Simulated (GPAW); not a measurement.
Entries from a set of simulations; values are calculated unless marked as measured.

```cif
data_sirh17
_symmetry_space_group_name_H-M 'P 1'
_symmetry_Int_Tables_number 1
_cell_length_a 9.0000
_cell_length_b 9.0000
_cell_length_c 39.1000
_cell_angle_alpha 90.000
_cell_angle_beta 90.000
_cell_angle_gamma 90.000
_cell_volume 3167.10
loop_
_atom_site_label
_atom_site_type_symbol
_atom_site_fract_x
_atom_site_fract_y
_atom_site_fract_z
_atom_site_occupancy
Rh1 Rh 0.50000 0.50000 0.02941 1
Rh2 Rh 0.50000 0.50000 0.08824 1
Rh3 Rh 0.50000 0.50000 0.14706 1
Rh4 Rh 0.50000 0.50000 0.20588 1
Rh5 Rh 0.50000 0.50000 0.26471 1
Rh6 Rh 0.50000 0.50000 0.32353 1
Rh7 Rh 0.50000 0.50000 0.38235 1
Rh8 Rh 0.53210 0.50000 0.44476 1
Rh9 Rh 0.38715 0.50000 0.50000 1
Si10 Si 0.63952 0.50000 0.50000 1
Rh11 Rh 0.53210 0.50000 0.55524 1
Rh12 Rh 0.50000 0.50000 0.61765 1
Rh13 Rh 0.50000 0.50000 0.67647 1
Rh14 Rh 0.50000 0.50000 0.73529 1
Rh15 Rh 0.50000 0.50000 0.79412 1
Rh16 Rh 0.50000 0.50000 0.85294 1
Rh17 Rh 0.50000 0.50000 0.91176 1
Rh18 Rh 0.50000 0.50000 0.97059 1
_calc_subject 'A Rh chain with a Si atom on top of one atom: relaxation, then transmission at several levels'
_calc_method 'GPAW LCAO, PAW setups; Landauer transmission from Green's functions with principal layers (ASE), zero bias (and 2 further levels or steps)'
_calc_program 'GPAW 26.7.0'
_calc_settings_of_one_run 'DZP basis, PBE, grid spacing 0.2 Å, smearing width 0.1 eV, energies (-2, 2, 0.025) eV, broadening 0.0001 eV, 1×1×2 SCF mesh, 10 k-points along the leads, period 11.5 Å, temperature 300 K, bias (0.1, 0.2, 0.5, 1, 1.5, 2) V'
_calc_cost '7 runs, 2.1 h in all on 1 thread of Arm Neoverse V1, shared host (the runs of this entry)'
_calc_notes 'The leads kept an estimated spacing and the cell its length, so the junction may be under some tension or compression. The geometry comes from the orbital basis, which tends to overbind, and kept the symmetry of the start, so a structure of lower symmetry may lie lower. The run had no spin polarisation, so a magnetic state, which chains and small molecules with open shells often have, wasn’t tested. The currents use the zero-bias T(E) throughout, which holds only while the bias is small against the distance to the nearest feature.'
_calc_conductance '2.68 G₀'
_calc_transmission_at_the_fermi_level_mean_of_the_spins '2.63'
```

[Logs are printed without paths, hosts, clocks, repeated set-up lines and the standing remarks that a program may print on its own settings, such as how far it seeks lower states.]

[Hosts, paths, dates, database ids (printed as entryN), source tags and the programs' standing remarks are cut or masked in the printed files.]
